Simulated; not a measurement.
## W(100) + 4 layers Nb(100) / 4.0 Å vacuum / W(100) under bias

Wanted: I(V), the biased transmission and the potential profile of W(100) + 4 layers Nb(100) / 4.0 Å vacuum / W(100).

Main program and level: unnamed code; plane-wave DFT, PBE, PAW files; density and current solved under bias between two reservoirs (Landauer), atoms on ideal sites; PAW set soft_1.

### 1. The structure

The cell holds 34 atoms: 30 W and 4 Nb. Cell: a = 3.165 Å, b = 3.165 Å, c = 69.413 Å, α = 90.0°, β = 90.0°, γ = 90.0°. It derives from W and Nb. Regions: left lead, 19 atoms (15 W and 4 Nb); right lead, 15 atoms (15 W). Vacuum lies along c.

### 2. The bias sweep

The density is solved on a 6×6 mesh with one point along the slab's normal, since vacuum closes the cell; the transmission takes a finer 14×14 mesh, because tunnelling weighs small parts of the zone. The current is taken at 300 K, and the energy step of 0.036 eV resolves that Fermi function; the density is filled with the wider smearing of 0.1 eV, which the coarser mesh needs. The outer part of each lead acts as a reservoir. Both signs of the bias are run because the two electrodes differ.

The input, input.yaml:

```yaml
crystal:
  lattice:
    - [3.1648, 0.0, 0.0]
    - [0.0, 3.1648, 0.0]
    - [0.0, 0.0, 69.4133843729]
  atoms:
    - { symbol: W, position: [0.0, 0.0, 0.1008451045] }
    - { symbol: W, position: [0.5, 0.5, 0.1236418607] }
    - { symbol: W, position: [0.0, 0.0, 0.1464386169] }
    - { symbol: W, position: [0.5, 0.5, 0.1692353731] }
    - { symbol: W, position: [0.0, 0.0, 0.1920321293] }
    - { symbol: W, position: [0.5, 0.5, 0.2148288854] }
    - { symbol: W, position: [0.0, 0.0, 0.2376256416] }
    - { symbol: W, position: [0.5, 0.5, 0.2604223978] }
    - { symbol: W, position: [0.0, 0.0, 0.283219154] }
    - { symbol: W, position: [0.5, 0.5, 0.3060159102] }
    - { symbol: W, position: [0.0, 0.0, 0.3288126664] }
    - { symbol: W, position: [0.5, 0.5, 0.3516094226] }
    - { symbol: W, position: [0.0, 0.0, 0.3744061788] }
    - { symbol: W, position: [0.5, 0.5, 0.397202935] }
    - { symbol: W, position: [0.0, 0.0, 0.4199996912] }
    - { symbol: Nb, position: [0.5, 0.5, 0.4443947072] }
    - { symbol: Nb, position: [0.0, 0.0, 0.4703879831] }
    - { symbol: Nb, position: [0.5, 0.5, 0.496381259] }
    - { symbol: Nb, position: [0.0, 0.0, 0.5223745348] }
    - { symbol: W, position: [0.0, 0.0, 0.5800003088] }
    - { symbol: W, position: [0.5, 0.5, 0.602797065] }
    - { symbol: W, position: [0.0, 0.0, 0.6255938212] }
    - { symbol: W, position: [0.5, 0.5, 0.6483905774] }
    - { symbol: W, position: [0.0, 0.0, 0.6711873336] }
    - { symbol: W, position: [0.5, 0.5, 0.6939840898] }
    - { symbol: W, position: [0.0, 0.0, 0.716780846] }
    - { symbol: W, position: [0.5, 0.5, 0.7395776022] }
    - { symbol: W, position: [0.0, 0.0, 0.7623743584] }
    - { symbol: W, position: [0.5, 0.5, 0.7851711146] }
    - { symbol: W, position: [0.0, 0.0, 0.8079678707] }
    - { symbol: W, position: [0.5, 0.5, 0.8307646269] }
    - { symbol: W, position: [0.0, 0.0, 0.8535613831] }
    - { symbol: W, position: [0.5, 0.5, 0.8763581393] }
    - { symbol: W, position: [0.0, 0.0, 0.8991548955] }
kpoints:
  mp_grid: { grid: [6, 6, 1] }
hamiltonian:
  xc: pbe
  pseudopotentials: { kind: paw, paw: { folder: soft_1 } }
scf:
  occupations: { method: fermi_dirac, width: 0.1 }
  max_iter: 80
output:
  current_voltage:
    leads: [[6, 8], [25, 27]]
    bias: [0.5, -0.5, 1.0, -1.0]
    kmesh: [14, 14]
    de: 0.036
    electrode_ends: [18, 19]
  write_potential: true
  write_density: true
  volumetric_format: npy
  elf: true
```

Command:

```console
dft run input.yaml --threads 4 --pin off --max-ram 15360MiB --backend cpu --events-out ev --progress --plain --runs-dir out
```

Numbers of over 12 decimals in the logs are rounded to 6 here.

The log of the run:

```text
Engine: dft, aarch64-unknown-linux-gnu
Pseudopotentials: kind: paw
Pseudopotential: W, paw, valence charge 14, recommended cutoff 420 eV (normal), soft_1/W.paw
Pseudopotential: Nb, paw, valence charge 13, recommended cutoff 420 eV (normal), soft_1/Nb.paw
Functional definition: PBE
  parameter kappa = 0.804
  parameter beta = 0.066725
  exchange = pbe_x(kappa = kappa, mu = beta*pi^2/3)
  correlation = pbe_c(beta = beta)
Crystal: 34 atoms, lattice volume = 695.242 Å³
Basis set: ecut = 420 eV, 13655 PW (Γ)
Bands: 284, of which v1, the nominal top of the filled ones, is band 236 counted from 1 (235 counted from 0)
Symmetry: 8 space group operations
Space group: P4mm (ITA 99), of the structure as read, at distance tolerance 8.9e-5 Å
k-points: 10 of 36
Non-local potential: W, projectors of the file, l = 0: 3, l = 1: 2, l = 2: 2, l = 3: 1
Non-local potential: Nb, projectors of the file, l = 0: 3, l = 1: 2, l = 2: 2, l = 3: 1
PAW form: soft (Blöchl's): semilocal exchange-correlation on the pseudo side does not see the compensation charge
PAW one-centre angular grid: W, 590 points (default); XC on 64 Gauss nodes
PAW one-centre angular grid: Nb, 590 points (default); XC on 64 Gauss nodes
Initial density: superposition of atomic densities (neutral atoms: chi_scale 0, normalization atom)
Initial wavefunctions: pseudopotential atomic-orbital guess
Functional: x = pbe(κ = 0.804, μ = 0.219515), c = pbe(β = 0.066725)
SCF iter   1: F=—  HF=-329793.481055 eV  |F-HF|=—  |Δ(HF+E_count)|=         —  Δρ=6.75e-2  dr2=5.29e2  ethr=3.10e-3  ⟨swp⟩=8.3  Hψ=12808  notcnv=0
preconditioner: auto → LDOS  [metal: Δε(μ)=0.018 eV  Ē_g=5.167 eV  σ=0.100 eV  W_gap=0.04  n_scr=196 (ndim 8)  ℏωp=19.9 eV  f_vac=0.163  D(μ)=25.07/eV (n_scr^D=196)  β→1.0]
SCF iter   2: F=—  HF=-329785.015452 eV  |F-HF|=—  |Δ(HF+E_count)|=    8.47e0  Δρ=4.88e-2  dr2=3.22e2  ethr=3.10e-3  ⟨swp⟩=6.9  Hψ=9555  notcnv=0  defer=23
SCF iter   3: F=—  HF=-329778.471706 eV  |F-HF|=—  |Δ(HF+E_count)|=    6.54e0  Δρ=1.18e-2  dr2=9.86e0  ethr=3.10e-3  ⟨swp⟩=4.4  Hψ=6792  notcnv=0  defer=38
SCF iter   4: F=—  HF=-329778.130598 eV  |F-HF|=—  |Δ(HF+E_count)|=   3.41e-1  Δρ=3.06e-3  dr2=4.71e-1  ethr=2.09e-3  ⟨swp⟩=3.4  Hψ=4333  notcnv=0  defer=27
SCF iter   5: F=—  HF=-329778.101581 eV  |F-HF|=—  |Δ(HF+E_count)|=   2.90e-2  Δρ=1.38e-3  dr2=8.54e-2  ethr=9.98e-5  ⟨swp⟩=2.7  Hψ=4052  notcnv=0  defer=9
SCF iter   6: F=—  HF=-329778.098677 eV  |F-HF|=—  |Δ(HF+E_count)|=   2.90e-3  Δρ=5.11e-4  dr2=1.17e-2  ethr=1.81e-5  ⟨swp⟩=2.4  Hψ=3862  notcnv=0  defer=9
SCF iter   7: F=—  HF=-329778.098416 eV  |F-HF|=—  |Δ(HF+E_count)|=   2.61e-4  Δρ=2.38e-4  dr2=1.57e-3  ethr=2.47e-6  ⟨swp⟩=2.8  Hψ=4216  notcnv=0  defer=9
SCF iter   8: F=—  HF=-329778.098438 eV  |F-HF|=—  |Δ(HF+E_count)|=   2.21e-5  Δρ=6.58e-5  dr2=1.70e-4  ethr=3.33e-7  ⟨swp⟩=2.9  Hψ=4260  notcnv=0  defer=9
SCF iter   9: F=—  HF=-329778.098442 eV  |F-HF|=—  |Δ(HF+E_count)|=   4.13e-6  Δρ=2.70e-5  dr2=2.38e-5  ethr=3.60e-8  ⟨swp⟩=2.3  Hψ=4108  notcnv=0  defer=9
SCF iter  10: F=—  HF=-329778.098959 eV  |F-HF|=—  |Δ(HF+E_count)|=   5.17e-4  Δρ=1.12e-5  dr2=2.60e-6  ethr=5.05e-9  ⟨swp⟩=2.7  Hψ=4056  notcnv=0  defer=9
SCF iter  11: F=—  HF=-329778.098959 eV  |F-HF|=—  |Δ(HF+E_count)|=   4.55e-8  Δρ=4.55e-6  dr2=3.79e-7  ethr=5.50e-10  ⟨swp⟩=3.1  Hψ=4697  notcnv=0  defer=9
SCF iter  12: F=—  HF=-329778.098959 eV  |F-HF|=—  |Δ(HF+E_count)|=   8.10e-8  Δρ=2.07e-6  dr2=1.12e-7  ethr=2.12e-11  ⟨swp⟩=10.5  Hψ=8831  notcnv=0
SCF iter  13: F=-329778.098959 eV  HF=-329778.098959 eV  |F-HF|=2.03e-8  |Δ(HF+E_count)|=   2.50e-9  Δρ=7.92e-7  dr2=2.57e-8  ethr=2.12e-11  ⟨swp⟩=2.4  Hψ=4877  notcnv=0
SCF 1 converged in 13 iterations: F = -329778.098959 eV  dr2 = 2.57e-8
  greatest PAW one-centre occupation: 0.999 electrons in one spin orbital (limit 2), on the W atom at site 32 (counted from 0), in its partial waves of l = 0
bias +0 V, iteration  1: dr2 3.25e-2 eV, mean Fermi level 16.3556 eV
bias +0 V, iteration  2: dr2 2.31e-3 eV, mean Fermi level 16.3570 eV
bias +0 V, iteration  3: dr2 4.55e-4 eV, mean Fermi level 16.3569 eV
bias +0 V, iteration  4: dr2 2.81e-5 eV, mean Fermi level 16.3571 eV
bias +0 V, iteration  5: dr2 2.26e-6 eV, mean Fermi level 16.3573 eV
bias +0 V, iteration  6: dr2 3.62e-7 eV, mean Fermi level 16.3574 eV
bias +0 V, iteration  7: dr2 8.35e-8 eV, mean Fermi level 16.3575 eV
bias +0.5 V, iteration  1: dr2 3.71e2 eV, mean Fermi level 16.3292 eV
bias +0.5 V, iteration  2: dr2 2.36e1 eV, mean Fermi level 16.3315 eV
bias +0.5 V, iteration  3: dr2 3.38e0 eV, mean Fermi level 16.3411 eV
bias +0.5 V, iteration  4: dr2 1.38e-1 eV, mean Fermi level 16.3410 eV
bias +0.5 V, iteration  5: dr2 7.27e-3 eV, mean Fermi level 16.3411 eV
bias +0.5 V, iteration  6: dr2 2.97e-4 eV, mean Fermi level 16.3410 eV
bias +0.5 V, iteration  7: dr2 9.01e-5 eV, mean Fermi level 16.3410 eV
bias +0.5 V, iteration  8: dr2 1.89e-5 eV, mean Fermi level 16.3410 eV
bias +0.5 V, iteration  9: dr2 7.79e-6 eV, mean Fermi level 16.3411 eV
bias +0.5 V, iteration 10: dr2 5.93e-7 eV, mean Fermi level 16.3411 eV
bias +0.5 V, iteration 11: dr2 1.07e-7 eV, mean Fermi level 16.3411 eV
bias +0.5 V, iteration 12: dr2 2.11e-8 eV, mean Fermi level 16.3411 eV
bias -0.5 V, iteration  1: dr2 9.67e-1 eV, mean Fermi level 16.3842 eV
bias -0.5 V, iteration  2: dr2 2.23e-1 eV, mean Fermi level 16.3801 eV
bias -0.5 V, iteration  3: dr2 1.94e-2 eV, mean Fermi level 16.3784 eV
bias -0.5 V, iteration  4: dr2 1.41e-3 eV, mean Fermi level 16.3781 eV
bias -0.5 V, iteration  5: dr2 1.18e-4 eV, mean Fermi level 16.3780 eV
[...]
bias -1 V, iteration  7: dr2 9.08e-3 eV, mean Fermi level 16.3939 eV
bias -1 V, iteration  8: dr2 2.20e-3 eV, mean Fermi level 16.3938 eV
bias -1 V, iteration  9: dr2 2.18e-4 eV, mean Fermi level 16.3939 eV
bias -1 V, iteration 10: dr2 1.14e-3 eV, mean Fermi level 16.3939 eV
bias -1 V, iteration 11: dr2 4.14e-5 eV, mean Fermi level 16.3939 eV
bias -1 V, iteration 12: dr2 1.06e-6 eV, mean Fermi level 16.3939 eV
bias -1 V, iteration 13: dr2 1.57e-7 eV, mean Fermi level 16.3939 eV
bias -1 V, iteration 14: dr2 9.91e-9 eV, mean Fermi level 16.3939 eV
transmission: 154 of 1512 steps passed
transmission: 306 of 1512 steps passed
[...]
transmission: 1548 of 1548 steps passed
WARN: The output density's exchange-correlation potential varies sharply where the density is thin. Do not read a vacuum level from v_tot or v_xc, or from such a field of the output density. On a cell that repeats whose density bears no net charge and no dipole along the vacuum's axis use v_es (v_loc + v_h of the components); under efield.dipole_correction with no amplitude use v_es + v_field, which holds any externa [...]
SCF converged after 13 iterations
Free energy (F): -329778.098959 eV
Harris-Foulkes:  -329778.098959 eV  (|F-HF|=2.03e-8)
Internal energy: -329777.338069 eV  (E = F + TS)
E sigma→0 (E₀):  -329777.718514 eV
Entropy (-TS):   -0.760890 eV (-22.379 meV/atom)
Fermi energy:    16.357621 eV
--- Per-component energies (eV) ---
  E_band       = -5394.765494
  E_kinetic    = 14124.026233
  E_local      = -605565.683896  (includes V_loc(G=0)·N_el)
  E_nonlocal   = -380.007498
  E_hartree    = 299748.817910
  E_xc         = -8681.175882
  E_vxc        = -7725.793702  (∫ρ·V_xc dr)
  E_paw        = -269663.609239  (= ΣΔE_a)
  E_vpaw       = -5344.910596  (= ΣTr[D̂ρ^β])
  E_aug_tail   = 0.004591  (compensation charges beyond the density's cutoff)
  E_ewald      = 240640.289713
  E_smearing   = -0.760890  (= −TS)
  E_closure    = 0.000000  (closes the sum)
  Σ components = -329778.098959   (vs F -329778.098959, Δ=0.00e0)
--- Band table (eV; the first three rows and the last of 10) ---
  k-point 0: bands = [... 232 lower, 16.0566, 16.0650, 16.0677, 16.0990, 16.0990, 16.2587, 16.2704, 16.3059, ... 44 higher]
  k-point 1: bands = [... 232 lower, 16.4531, 16.4668, 16.4811, 16.4824, 16.4841, 16.5576, 16.5886, 16.6198, ... 44 higher]
  k-point 2: bands = [... 232 lower, 16.0421, 16.0745, 16.1623, 16.2525, 16.3590, 16.3869, 16.5078, 16.5255, ... 44 higher]
  k-point 9: bands = [... 232 lower, 17.5814, 17.5814, 17.7663, 18.2617, 18.2656, 18.4573, 18.4573, 18.4985, ... 44 higher]
--- Current–voltage curve ---
  leads      : [6, 8] from 7.00 to 29.15 and [25, 27] from 40.26 to 62.41 Å, reservoirs outside 21.10 and 48.32
  electrodes : end at 36.26 and 40.26 Å
  density    : 427 bands, filled at a thermal energy of 1.000e-1 eV; current at 300 K
  bias (V)   current (A)   every other point   every other energy   edges, levels   drop (V)   electrons moved   misfit (meV)   iterations
        +0      0.0000e0            0.0000e0             0.0000e0        0.0000e0     +0.000            0.00e0           71.0   7
      +0.5     5.4299e-6           4.5956e-6            5.4835e-6       4.0916e-7     +0.444           5.49e-3           76.1   12
      -0.5    -5.2153e-6          -4.9457e-6           -5.1967e-6       1.0665e-8     -0.438          -3.41e-3           79.7   9
        +1     9.5490e-6           7.2818e-6            9.5608e-6       1.5173e-7     +0.892           7.61e-3           79.5   10
        -1    -1.0915e-5          -1.0826e-5           -1.0850e-5       2.7370e-8     -0.877          -3.41e-3           80.4   14
  At 0 V the conductance is 1.0237e-5 S, 1.0221e14 S/m².
```

It took 47 min on 4 threads of Arm Neoverse V1, shared host; peak memory 7.1 GiB; 2.9 h of CPU time.

In the SCF lines HF is the Harris–Foulkes energy and dr2 the Hartree energy of the density residual, in eV; the loop may stop once dr2 is under the threshold and the program's other checks hold. Hψ counts applications of the Hamiltonian.

This step gave:

```yaml
free_energy: -329778.0990 eV
energy_at_zero_smearing: -329777.7185 eV
fermi_energy: 16.36 eV
conductance_at_0_v: 1.02e14 S/m²
conductance_at_0_v_per_cell: 0.1321 G₀
current_at_0p5_v: 5.43e-6 A
voltage_drop_at_0p5_v: 0.4436 V
current_at_minus_0p5_v: -5.22e-6 A
voltage_drop_at_minus_0p5_v: -0.4384 V
current_at_1_v: 9.55e-6 A
voltage_drop_at_1_v: 0.8918 V
current_at_minus_1_v: -1.09e-5 A
voltage_drop_at_minus_1_v: -0.8769 V
cell_area: 10.02 Å²
i_v_at_the_lowest_positive_bias_per_cell: 0.1402 G₀
```

Cell area 10.016 Å². Table of current through one cell, I by bias:

```
bias (V)  current through one cell, I (μA)
  -1.000                             -10.9
  -0.500                             -5.22
   0.000                                 0
   0.500                              5.43
   1.000                              9.55
```

Curves for up to five of the biases; the window between the two Fermi levels is ±V/2. The transmission per spin, zone mean by energy, zero at the mean Fermi level; read off at these points:

| energy (eV) | 0 V | 0.5 V | -0.5 V | 1 V | -1 V |
| --- | --- | --- | --- | --- | --- |
| -0.792 | - | - | - | 0.0507 | 0.165 |
| -0.720 | - | - | - | 0.0359 | 0.153 |
| -0.648 | - | - | - | 0.0485 | 0.120 |
| -0.612 | - | - | - | 0.0421 | 0.114 |
| -0.540 | - | 0.0868 | 0.0714 | 0.0779 | 0.0975 |
| -0.468 | - | 0.116 | 0.0708 | 0.0912 | 0.0938 |
| -0.396 | - | 0.174 | 0.102 | 0.132 | 0.0993 |
| -0.360 | - | 0.202 | 0.131 | 0.171 | 0.0939 |
| -0.288 | 0.147 | 0.146 | 0.138 | 0.125 | 0.124 |
| -0.216 | 0.170 | 0.102 | 0.115 | 0.130 | 0.110 |
| -0.144 | 0.147 | 0.159 | 0.0960 | 0.106 | 0.130 |
| -0.108 | 0.140 | 0.174 | 0.108 | 0.0979 | 0.188 |
| -0.036 | 0.128 | 0.125 | 0.132 | 0.0851 | 0.122 |
| 0.000 | 0.126 | 0.121 | 0.154 | 0.0723 | 0.159 |
| 0.036 | 0.135 | 0.129 | 0.147 | 0.108 | 0.142 |
| 0.108 | 0.153 | 0.138 | 0.140 | 0.100 | 0.141 |
| 0.144 | 0.159 | 0.153 | 0.144 | 0.107 | 0.148 |
| 0.180 | 0.221 | 0.156 | 0.141 | 0.119 | 0.152 |
| 0.216 | 0.171 | 0.146 | 0.162 | 0.132 | 0.212 |
| 0.288 | 0.135 | 0.161 | 0.151 | 0.162 | 0.196 |
| 0.360 | - | 0.180 | 0.137 | 0.142 | 0.162 |
| 0.396 | - | 0.148 | 0.137 | 0.137 | 0.161 |
| 0.468 | - | 0.129 | 0.154 | 0.174 | 0.151 |
| 0.540 | - | 0.136 | 0.155 | 0.182 | 0.137 |
| 0.612 | - | - | - | 0.142 | 0.144 |
| 0.648 | - | - | - | 0.124 | 0.149 |
| 0.720 | - | - | - | 0.107 | 0.171 |
| 0.792 | - | - | - | 0.0977 | 0.190 |

Open channels of the leads at 0 V, zone mean against energy, zero at the Fermi level:

```csv
energy (eV),channels left,channels right
-0.288,1.23,1.23
-0.252,1.21,1.23
-0.216,1.21,1.21
-0.180,1.21,1.21
-0.144,1.23,1.23
-0.108,1.23,1.23
-0.072,1.19,1.19
-0.036,1.17,1.21
0.000,1.23,1.23
0.036,1.23,1.28
0.072,1.28,1.23
0.108,1.26,1.28
0.144,1.48,1.52
0.180,1.68,1.64
0.216,1.56,1.56
0.252,1.64,1.60
0.288,1.48,1.64
```

Table of Hartree potential energy less that at 0 V, planar mean by z:

| z (Å) | 0.5 V (eV) | -0.5 V (eV) | 1 V (eV) | -1 V (eV) |
| --- | --- | --- | --- | --- |
| 5 | 0.224 | -0.218 | 0.443 | -0.444 |
| 10 | 0.233 | -0.230 | 0.460 | -0.463 |
| 15 | 0.225 | -0.220 | 0.448 | -0.444 |
| 20 | 0.214 | -0.204 | 0.427 | -0.410 |
| 25 | 0.200 | -0.194 | 0.402 | -0.392 |
| 30 | 0.171 | -0.187 | 0.347 | -0.389 |
| 35 | 0.136 | -0.152 | 0.306 | -0.262 |
| 40 | -0.204 | 0.149 | -0.407 | 0.303 |
| 45 | -0.223 | 0.214 | -0.453 | 0.422 |
| 50 | -0.235 | 0.246 | -0.472 | 0.492 |
| 55 | -0.255 | 0.263 | -0.517 | 0.520 |
| 60 | -0.267 | 0.271 | -0.539 | 0.537 |
| 65 | -0.233 | 0.240 | -0.475 | 0.474 |

ELF in the ca plane at fractional y = 0.000, with atoms of W and Nb within 0.2 Å of it. It is the smooth field of the valence electrons, not physical close to the nuclei.

Values, 5 rows by 16 columns, each cell a mean:
```
0.37 0.31 0.63 0.39 0.41 0.45 0.63 0.21 0.21 0.42 0.55 0.35 0.36 0.57 0.34 0.33
0.43 0.39 0.29 0.35 0.42 0.37 0.29 0.16 0.25 0.23 0.30 0.42 0.38 0.26 0.41 0.42
0.40 0.46 0.28 0.45 0.36 0.50 0.23 0.21 0.27 0.30 0.37 0.41 0.45 0.34 0.45 0.46
0.43 0.35 0.43 0.33 0.44 0.36 0.44 0.16 0.23 0.27 0.38 0.41 0.35 0.37 0.38 0.39
0.34 0.31 0.54 0.41 0.38 0.48 0.55 0.24 0.20 0.44 0.48 0.32 0.36 0.48 0.33 0.32
```
Columns run along c (16.0 Å, from fractional 0.44 to 0.67 of the cell), rows up along a (3.2 Å). Atoms in or near the plane, at fractional coordinates: Nb at (0.47, 0.00), Nb at (0.52, 0.00), W at (0.58, 0.00), W at (0.63, 0.00).

Valence density in the ca plane at fractional y = 0.000, with atoms of W and Nb within 0.2 Å of it. It is the smooth field of the valence electrons, not physical close to the nuclei.

Values in e/Å³, 5 rows by 16 columns, each cell a mean:
```
2.9 2.8 0.3 2.2 3.5 0.4 1.4 4.1 0.5 0.3 3.2 2.0 0.2 0.9 3.9 0.6
0.5 0.5 0.3 0.4 0.6 0.3 0.4 0.6 0.3 0.2 0.5 0.4 0.2 0.3 0.6 0.1
0.3 0.3 0.3 0.3 0.3 0.3 0.3 0.3 0.2 0.2 0.2 0.2 0.2 0.2 0.2 0.1
1.0 0.9 0.3 0.8 1.2 0.3 0.6 1.3 0.3 0.2 1.1 0.7 0.2 0.4 1.3 0.2
3.6 3.4 0.3 2.7 4.2 0.4 1.8 4.9 0.6 0.3 3.8 2.5 0.2 1.2 4.6 0.8
```
Columns run along c (16.0 Å, from fractional 0.32 to 0.55 of the cell), rows up along a (3.2 Å). Atoms in or near the plane, at fractional coordinates: W at (0.33, 0.00), W at (0.37, 0.00), W at (0.42, 0.00), Nb at (0.47, 0.00), Nb at (0.52, 0.00).

Electrostatic potential energy in the ca plane at fractional y = 0.000, with atoms of W and Nb within 0.2 Å of it. With pseudopotentials it is smooth inside the atoms' cores, unlike the true potential.

Ten even steps from '0' (-46 eV) to '9' (19 eV), each cell a mean:
```
89997300158999720015899997322258996322369985
89998633579999863357999998643579998533589997
99999988899999998789999999888899999888899999
99999999999999999999999999999999999999999999
99999999999999999899999999999999999999999999
99999865789999986578999999765789998766789998
89998410269999841026899997422369997422479986
79997200048999620004899996322258985222268984
```
Columns run along c (16.0 Å, from fractional 0.44 to 0.67 of the cell; values clipped at the 3rd and 97th percentile), rows up along a (3.2 Å). Atoms in or near the plane, at fractional coordinates: Nb at (0.47, 0.00), Nb at (0.52, 0.00), W at (0.58, 0.00), W at (0.63, 0.00).

The biased cycles converged, and the potential of a lead differs from one period to the next by at most 80 meV, more than the few hundredths of an eV wanted.

By hand: at 1 V the transmission averages 0.124 per spin between −V/2 and V/2, so I ≈ G0 T V = 7.748×10⁻⁵ S × 0.124 × 1 V = 9.6e-6 A, against 9.5e-6 A from the program's sum.

### 3. Slope of the curve

This step: plane-wave DFT, PBE, PAW files; density and current solved under bias between two reservoirs (Landauer), differences of the sweep; PAW set soft_1.

Table of dI/dV by differences by bias:

```
bias (V)  dI/dV by differences (G0 a cell)
  -0.750                             0.147
  -0.250                             0.135
   0.250                             0.140
   0.750                             0.106
```

Rectification, by row:

```
|V| (V)  I(+V) / |I(-V)|
    0.5            1.041
      1           0.8749
```

### 4. Results

```
conductance at 0 V        : 1.0e14 S/m²
current density at -1 V   : -1.09e14 A/m²
current density at -0.5 V : -5.21e13 A/m²
current density at 0.5 V  : 5.42e13 A/m²
current density at 1 V    : 9.53e13 A/m²
voltage drop at 1 V       : 0.892 V
```

**Reading.** The junction passes 9.5e13 A/m² at 1 V and has a conductance of 1.0e14 S/m² at 0 V. With 0.13 G0 per surface cell the junction lies between tunnelling and contact. 89.2 % of the bias falls between the cuts in the two leads at 1 V, the rest at the reservoirs. From 0.5 to 1 V in size, I/V changes by a factor of 0.88 on the positive branch (near linear) and 1.0 on the negative one (near linear). At ±1 V the current is 1.1 times larger when the upper lead has the higher Fermi level, and the half mesh gives the same sense (1.5). The leads' potential fails to repeat by up to 80 meV, more than the few hundredths of an eV wanted. On every other k-point the current differs by up to 24 % (at 1 V), so the mesh isn't converged. Spin-orbit coupling is left out, which matters for W. Nb(100) is compressed by 4.3 % in plane to fit W(100), at its own atomic volume.

[Logs are printed without paths, hosts, clocks, repeated set-up lines and the standing remarks that a program may print on its own settings, such as how far it seeks lower states.]

[Hosts, paths, dates, database ids (printed as entryN), source tags and the programs' standing remarks are cut or masked in the printed files.]
